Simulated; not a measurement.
**YLuSeO2: complex band structure**

Aim: relax a made-up compound, YLuSeO2, and see how good a tunnel barrier it would be. It is built by putting Y for part of the Lu in the Lu2SeO2 structure of space group P-3m1, with the volume rescaled by atomic radii. The parent structure comes from the Materials Project.

Main program and level: unnamed code; PBEsol DFT, plane waves, PAW files, in the first sound run; inputs show where later runs differ.

Report form: the programs' logs are mostly left out.

The structure was built from a prototype and need not be the compound's stable phase.

## Step 1: Starting point

The structure is trigonal, space group P3m1 (No. 156). Conventional cell: a = 3.728 Å, b = 3.728 Å, c = 6.669 Å, α = 90.00°, β = 90.00°, γ = 120.00°. Nearest to Lu lie 4 O at 2.21 to 2.22 Å and 3 Se at 2.91 Å. Y has 4 O at 2.21 to 2.22 Å and 3 Se at 2.91 Å nearest. Nearest to Se lie 3 Lu at 2.91 Å and 3 Y at 2.91 Å. O has 1 Lu at 2.21 Å and 3 Y at 2.22 Å nearest. Nearest to O lie 1 Y at 2.21 Å and 3 Lu at 2.22 Å. It derives from Lu2SeO2. Y for part of the Lu in the Lu2SeO2 structure of space group P-3m1. Farther neighbours and most contacts between anions are not listed.

Coordinates:

```
Lu Y Se O
1.0
     3.72829    0.00000    0.00000
    -1.86415    3.22880    0.00000
     0.00000    0.00000    6.66868
Lu Y Se O
1 1 1 2
Cartesian
  0.0000 2.1525 1.9553
  1.8641 1.0763 4.7134
  0.0000 0.0000 0.0000
  0.0000 2.1525 4.1686
  1.8641 1.0763 2.5001
```

## Step 2: Cell and atoms at rest

The substituted atoms don't fit the parent's cell, so cell and atoms relax together. A small smearing keeps the run stable in case the gap closes on the way.

Input file input.yaml:

```yaml
crystal:
  lattice:
    - [3.7282922846, 0.0, 0.0]
    - [-1.8641461423, 3.2287958312, 0.0]
    - [0.0, 0.0, 6.6686805483]
  atoms:
    - { symbol: Lu, position: [0.3333333333, 0.6666666667, 0.29320408] }
    - { symbol: "Y", position: [0.6666666667, 0.3333333333, 0.70679592] }
    - { symbol: Se, position: [0.0, 0.0, 0.0] }
    - { symbol: O, position: [0.3333333333, 0.6666666667, 0.62510293] }
    - { symbol: O, position: [0.6666666667, 0.3333333333, 0.37489707] }
kpoints:
  mp_grid: { grid: [6, 6, 4] }
scf:
  occupations: { method: gaussian, width: 0.03 }
hamiltonian:
  xc: pbesol
output:
  forces: true
  stress: true
relax:
  f_tol: 0.02
  max_steps: 60
  cell: {}
```

Run with:

```sh
$ dft run input.yaml --threads 2 --pin off --max-ram 4096MiB --backend cpu --events-out ev --progress --plain --runs-dir out
```

It took 13 s on 2 threads of AMD EPYC 9R45, shared host; peak memory 0.48 GiB; 26 s of CPU time.

The steps of the relaxation:

```
step  energy less that of the first step (eV)  largest force component (eV/Å)  pressure (GPa)  volume (Å³)
   1                                   0.0000                          0.6205            3.17        80.28
   2                                   0.0095                          0.8491           -0.62        82.18
   3                                  -0.0317                          0.1079            0.02        81.81
   4                                  -0.0329                          0.0391            0.01        81.82
   5                                  -0.0331                          0.0116            0.00        81.81
   6                                  -0.0331                          0.0094           -0.02        81.83
  7*                                  -0.0370                          0.0094            0.05        81.83
   8                                  -0.0369                          0.0030            0.00        81.86
  9*                                  -0.0370                          0.0030            0.00        81.86
```

Relaxation steps marked * repeat the geometry before them on a plane-wave basis chosen anew for their cell, so energy and pressure can jump there. Relaxation step 2 was tried and not accepted.

The run keeps the 6 symmetry operations that it works with, so distortions that break them were not tested.

| conventional cell, symmetrised | before | after | change |
| --- | --- | --- | --- |
| a (Å) | 3.728 | 3.759 | +0.8 % |
| b (Å) | 3.728 | 3.759 | +0.8 % |
| c (Å) | 6.669 | 6.691 | +0.3 % |
| volume (Å³/atom) | 16.06 | 16.37 | +2.0 % |

The atoms that moved most (Å, as changes of fractional coordinates times the final cell):

| atom | dx | dy | dz | length |
| --- | --- | --- | --- | --- |
| Se3 | 0.000 | 0.000 | 0.030 | 0.030 |
| O5 | 0.000 | 0.000 | -0.028 | 0.028 |
| Y2 | 0.000 | 0.000 | 0.022 | 0.022 |
| O4 | 0.000 | 0.000 | -0.014 | 0.014 |
| Lu1 | 0.000 | 0.000 | -0.010 | 0.010 |

The relaxed structure:

```xyz
5
Lattice="3.7586 0.0000 0.0000 -1.8793 3.2551 0.0000 0.0000 0.0000 6.6906" Properties=species:S:1:pos:R:3 pbc="T T T"
Lu    0.0000    2.1700    1.9520
Y     1.8793    1.0850    4.7508
Se    0.0000    0.0000    0.0295
O     0.0000    2.1700    4.1685
O     1.8793    1.0850    2.4805
```

Numbers from this step:

| Property | Result |
| --- | --- |
| free energy | -24963.0447 eV |
| Fermi energy | 13.15 eV |
| pressure | -0.003646 GPa |

The largest force component on a free atom ends at 0.0030 eV/Å.

## Step 3: The bulk crystal and its band edges

The energy window and the wavevectors of the next steps follow from the band edges, so these are searched first, off the mesh as well.

Input file input.yaml:

```yaml
crystal:
  lattice:
    - [3.7586202521, 0.0, 0.0]
    - [-1.879310126, 3.2550606215, 0.0]
    - [0.0, 0.0, 6.6906121068]
  atoms:
    - { symbol: Lu, position: [0.3333333333, 0.6666666667, 0.2917458019] }
    - { symbol: "Y", position: [0.6666666667, 0.3333333333, 0.7100662852] }
    - { symbol: Se, position: [0.0, 0.0, 0.0044091837] }
    - { symbol: O, position: [0.3333333333, 0.6666666667, 0.6230350393] }
    - { symbol: O, position: [0.6666666667, 0.3333333333, 0.3707436899] }
kpoints:
  mp_grid: { grid: [8, 8, 4] }
  band_path: { path: [VBM, CBM], npoints: 30 }
scf:
  occupations: { method: fixed }
hamiltonian:
  xc: pbesol
output:
  eigenvalues: true
  write_potential: true
  write_density: true
  volumetric_format: npy
  elf: true
```

Wall time 6.6 s (2 threads); peak memory 0.49 GiB.

Numbers from this step:

* free energy: -24963.0458 eV
* Fermi energy: 12.13 eV
* gap on the k-mesh: 2.127 eV
* gap on path: 2.039 eV, by band count; negative where bands overlap
* direct gap on path: 3.105 eV
* edge places on path: 0, 1.209 1/A along the path

The electronic bands at the labelled points (eV, zero at the Fermi level (highest filled level under fixed occupations); v1 is the highest filled band, c1 the lowest empty one):

```
  point     v4     v3     v2     v1    c1    c2    c3    c4
    VBM  -2.59  -2.28   0.00   0.00  3.10  3.88  4.15  4.15
halfway  -2.87  -1.96  -1.47  -1.07  3.20  4.15  4.52  4.89
    CBM  -2.76  -2.37  -2.35  -2.08  2.04  4.55  5.02  5.21
```

Valence density in the ac plane at fractional y = 0.333, with atoms of Y and O within 0.2 Å of it. It is the smooth field of the valence electrons, not physical close to the nuclei.

Ten even steps from '_' (0.0 e/Å³) to '@' (6.9 e/Å³), each cell a mean:
```
____________________________
____________________________
____________________________
________________......______
______________..::----::____
____________..--==++++--..__
____________..--++==++==::__
____________..--==++++--..__
______________..--==--::..__
________________........____
____________________________
____________________________
________________..::::..____
______________..==**++::____
______________::##@@%%==..__
______________::**%%##--..__
______________..--==--..____
__________________....______
____________________________
____________________________
____________________________
____________________________
____________________________
____________________________
```
Columns run along a (3.8 Å), rows up along c (6.7 Å). Atoms in or near the plane, at fractional coordinates: Y at (0.67, 0.71), O at (0.67, 0.37).

Electrostatic potential energy in the ac plane at fractional y = 0.333, with atoms of Y and O within 0.2 Å of it. With pseudopotentials it is smooth inside the atoms' cores, unlike the true potential.

Ten even steps from '0' (-43 eV) to '9' (17 eV), each cell a mean:
```
99899999999999
99999999999999
99999998878889
99999987545678
99999874211368
89999852000147
89999741000036
89999851000037
99999863101257
99999986444678
99999998877889
99999999989999
99999999766899
99999997323589
98888985201489
88788886211489
87778898544799
88778899989999
88888999999999
98889999999999
99999999999999
99999999999999
99889999999999
98889999999999
```
Columns run along a (3.8 Å; values clipped at the 3rd and 97th percentile), rows up along c (6.7 Å). Atoms in or near the plane, at fractional coordinates: Y at (0.67, 0.71), O at (0.67, 0.37).

ELF in the ac plane at fractional y = 0.333, with atoms of Y and O within 0.2 Å of it. It is the smooth field of the valence electrons, not physical close to the nuclei.

Ten even steps from '_' (0.04) to '@' (0.85), each cell a mean:
```
%%%%%%%%%%##==..______..--**
##%%%%%%##**::__________::==
==******++--..__..::::..__::
..------::....==##%%%%++::__
____....____==%%@@@@@@@@**..
____..____..##@@@@##%%@@%%--
__..::..__::##@@%%++**@@@@==
..--====....**@@@@##%%@@%%--
..==**++::..==%%@@@@@@@@**..
..==**++::__..==######++::__
..--==--::______..::::..____
__..::..____..--==++++--::__
__________..++%%@@@@@@%%**--
__________::##@@@@%%%%@@%%==
__________--##@@##==++@@%%++
____....__::##@@%%**##@@%%==
__..::..__..++%%@@@@@@@@##::
__......____::**%%%%%%##==..
____..________::==++++--..__
..........________....______
====++++==--..__________..::
**##%%%%##++--..________::==
%%%%@@@@%%##==..______..--**
%%%%@@@@%%##++::______..==**
```
Columns run along a (3.8 Å), rows up along c (6.7 Å). Atoms in or near the plane, at fractional coordinates: Y at (0.67, 0.71), O at (0.67, 0.37).

The searched edges give 2.04 eV, under the 2.13 eV of the mesh, which misses an edge.

## Step 4: Complex bands, plane (101), k-mesh 8×8×8

This step: PBEsol DFT, plane waves, PAW files; complex bands by layer matching along the plane's normal.

The same crystal is laid in a cell whose first two vectors span the (101) plane (indices of the standard conventional cell, whose axes can be ordered otherwise than in the bulk input). At fixed energy and wavevector in the plane the solver finds all kz, real and complex. A few wavevectors are listed, (0, 0), (-0.3333, 0.3333) and (-0.5, 0) in units of the plane's reciprocal vectors; the slowest state needn't be among them.

Input file input.yaml:

```yaml
crystal:
  lattice:
    - [7.674080829, 0.0, 0.0]
    - [0.920450704, 3.644172979, 0.0]
    - [1.840901408, 1.47335325, 2.927035771]
  atoms:
    - { symbol: Lu, position: [0.7082541981, 0.3333333333, 0.6250791352] }
    - { symbol: "Y", position: [0.2899337148, 0.6666666667, 0.3767329519] }
    - { symbol: Se, position: [0.9955908163, 0.0, 0.0044091837] }
    - { symbol: O, position: [0.3769649607, 0.3333333333, 0.9563683726] }
    - { symbol: O, position: [0.6292563101, 0.6666666667, 0.0374103566] }
kpoints:
  mp_grid: { grid: [8, 8, 8] }
scf:
  occupations: { method: fixed }
hamiltonian:
  xc: pbesol
output:
  eigenvalues: true
  transmission:
    leads: [[0, 0]]
    kpoints: [[0.0, 0.0], [-0.3333, 0.3333], [-0.5, 0.0]]
    e_range: [-1.0, 3.04]
    de: 0.08
```

Run time: 34 s. Hardware: 2 threads; peak memory 0.84 GiB.

Numbers from this step:

```yaml
free_energy: -24963.0459 eV
level_to_which_the_leads_are_filled: 1.064 eV from the Fermi level
decay_constant_at_the_filling_level_zone_centre: 0.2155 Å⁻¹
decay_constant_at_the_filling_level_slowest_listed_point: 0.2155 Å⁻¹
```

K parallel (0, 0); values up to 1.5 1/Å, a degenerate pair printed once or twice; energies at which all values exceed this have no row. Im kz of the slowest decaying states against energy, zero at the highest filled level on the SCF mesh:

```
energy (eV)  decay 1 (Å⁻¹)  decay 2 (Å⁻¹)  decay 3 (Å⁻¹)  decay 4 (Å⁻¹)
      -1.00          0.289          0.495          0.608          0.635
      -0.84          0.184          0.308          0.516          0.622
      -0.60          0.306          0.333          0.541          0.648
      -0.36          0.352          0.361          0.561          0.672
      -0.20          0.363          0.379          0.572          0.679
      -0.04         0.0599          0.147          0.372          0.387
       0.20          0.130          0.312          0.383          0.388
       0.44          0.167          0.381          0.386          0.391
       0.60          0.184          0.372          0.395          0.416
       0.76          0.198          0.361          0.398          0.436
       1.00          0.212          0.340          0.400          0.454
       1.24          0.220          0.313          0.399          0.461
       1.40          0.221          0.294          0.398          0.461
       1.56          0.216          0.276          0.395          0.459
       1.80          0.182          0.258          0.390          0.450
       2.04         0.0990          0.252          0.381          0.436
       2.20          0.248          0.373          0.423          0.543
       2.36          0.244          0.363          0.409          0.528
       2.60          0.236          0.343          0.381          0.503
       2.84          0.225          0.312          0.347          0.461
       3.00          0.216          0.279          0.319          0.419
```

K parallel (0, 0). Re kz of states that move upwards against energy, zero at the highest filled level on the SCF mesh:

| energy (eV) | channel 1 (Å⁻¹) | channel 2 (Å⁻¹) | channel 3 (Å⁻¹) |
| --- | --- | --- | --- |
| -1.00 | -0.754 | -0.389 | -0.0968 |
| -0.84 | -0.652 | -0.301 | - |
| -0.60 | -0.508 | -0.213 | - |
| -0.44 | -0.405 | -0.165 | - |
| -0.20 | -0.210 | -0.0848 | - |
| -0.04 | - | - | - |
| 0.12 | - | - | - |
| 0.36 | - | - | - |
| 0.52 | - | - | - |
| 0.68 | - | - | - |
| 0.92 | - | - | - |
| 1.08 | - | - | - |
| 1.32 | - | - | - |
| 1.48 | - | - | - |
| 1.64 | - | - | - |
| 1.88 | - | - | - |
| 2.04 | - | - | - |
| 2.20 | 0.0933 | - | - |
| 2.44 | 0.200 | - | - |
| 2.60 | 0.252 | - | - |
| 2.84 | 0.324 | - | - |
| 3.00 | 0.374 | - | - |

K parallel (-0.3333, 0.3333); values up to 1.5 1/Å, a degenerate pair printed once or twice; energies at which all values exceed this have no row. The Im kz of the slowest decaying states by energy, zero at the highest filled level on the SCF mesh:

```csv
energy (eV),decay 1 (Å⁻¹),decay 2 (Å⁻¹),decay 3 (Å⁻¹),decay 4 (Å⁻¹)
-1.00,0.149,0.293,0.293,0.451
-0.84,0.162,0.162,0.332,0.454
-0.68,0.245,0.245,0.371,0.455
-0.52,0.285,0.285,0.407,0.455
-0.36,0.312,0.312,0.436,0.452
-0.20,0.332,0.332,0.447,0.459
-0.04,0.348,0.348,0.441,0.479
0.12,0.361,0.361,0.433,0.495
0.28,0.371,0.371,0.423,0.508
0.44,0.379,0.379,0.412,0.519
0.60,0.386,0.386,0.398,0.528
0.76,0.382,0.391,0.391,0.535
0.92,0.364,0.394,0.394,0.540
1.08,0.343,0.396,0.396,0.542
1.24,0.319,0.396,0.396,0.544
1.40,0.291,0.395,0.395,0.543
1.56,0.256,0.393,0.393,0.541
1.72,0.213,0.389,0.389,0.538
1.88,0.154,0.383,0.383,0.533
2.04,0.376,0.376,0.527,0.527
2.20,0.367,0.367,0.520,0.520
2.36,0.355,0.355,0.512,0.512
2.52,0.341,0.341,0.493,0.493
2.68,0.323,0.323,0.462,0.462
2.84,0.301,0.301,0.426,0.426
3.00,0.273,0.273,0.385,0.385
```

K parallel (-0.5, 0); values up to 1.5 1/Å, a degenerate pair printed once or twice; energies at which all values exceed this have no row. Table of Im kz of the slowest decaying states by energy, zero at the highest filled level on the SCF mesh:

```
energy (eV)  decay 1 (Å⁻¹)  decay 2 (Å⁻¹)  decay 3 (Å⁻¹)  decay 4 (Å⁻¹)
      -1.00          0.283          0.331          0.474          0.701
      -0.84          0.299          0.350          0.502          0.699
      -0.68          0.311          0.364          0.524          0.696
      -0.52          0.321          0.376          0.541          0.692
      -0.36          0.330          0.385          0.556          0.688
      -0.20          0.336          0.391          0.567          0.683
      -0.04          0.341          0.396          0.577          0.678
       0.12          0.107          0.146          0.345          0.399
       0.28          0.159          0.215          0.347          0.400
       0.44          0.193          0.260          0.349          0.399
       0.60          0.219          0.294          0.349          0.397
       0.76          0.238          0.320          0.348          0.393
       0.92          0.254          0.340          0.346          0.387
       1.08          0.266          0.343          0.357          0.380
       1.24          0.276          0.338          0.370          0.371
       1.40          0.283          0.333          0.358          0.382
       1.56          0.288          0.326          0.343          0.391
       1.72          0.290          0.317          0.325          0.397
       1.88          0.291          0.303          0.307          0.402
       2.04          0.276          0.290          0.294          0.406
       2.20          0.242          0.279          0.286          0.408
       2.36          0.195          0.260          0.280          0.410
       2.52          0.123          0.236          0.271          0.410
       2.68          0.203          0.256          0.409          0.504
       2.84          0.150          0.234          0.409          0.478
       3.00          0.192          0.410          0.450          0.487
```

At the listed wavevectors the last open channel is at -0.04 eV and the next at +2.04 eV on the grid. At +1.08 eV, the grid energy nearest the filling level (the middle of the gap on the SCF mesh), the slowest state at the listed wavevectors decays with κ = 0.215 Å⁻¹, its amplitude falling by e over 4.6 Å. Through 1 nm of this crystal that state's transmission falls by exp(−2 × 0.215 Å⁻¹ × 10 Å) = 0.013.

(Continued in part 2 of 2.)

[Logs are printed without paths, hosts, clocks, repeated set-up lines and the standing remarks that a program may print on its own settings, such as how far it seeks lower states.]

[Hosts, paths, dates, database ids (printed as entryN), source tags and the programs' standing remarks are cut or masked in the printed files.]
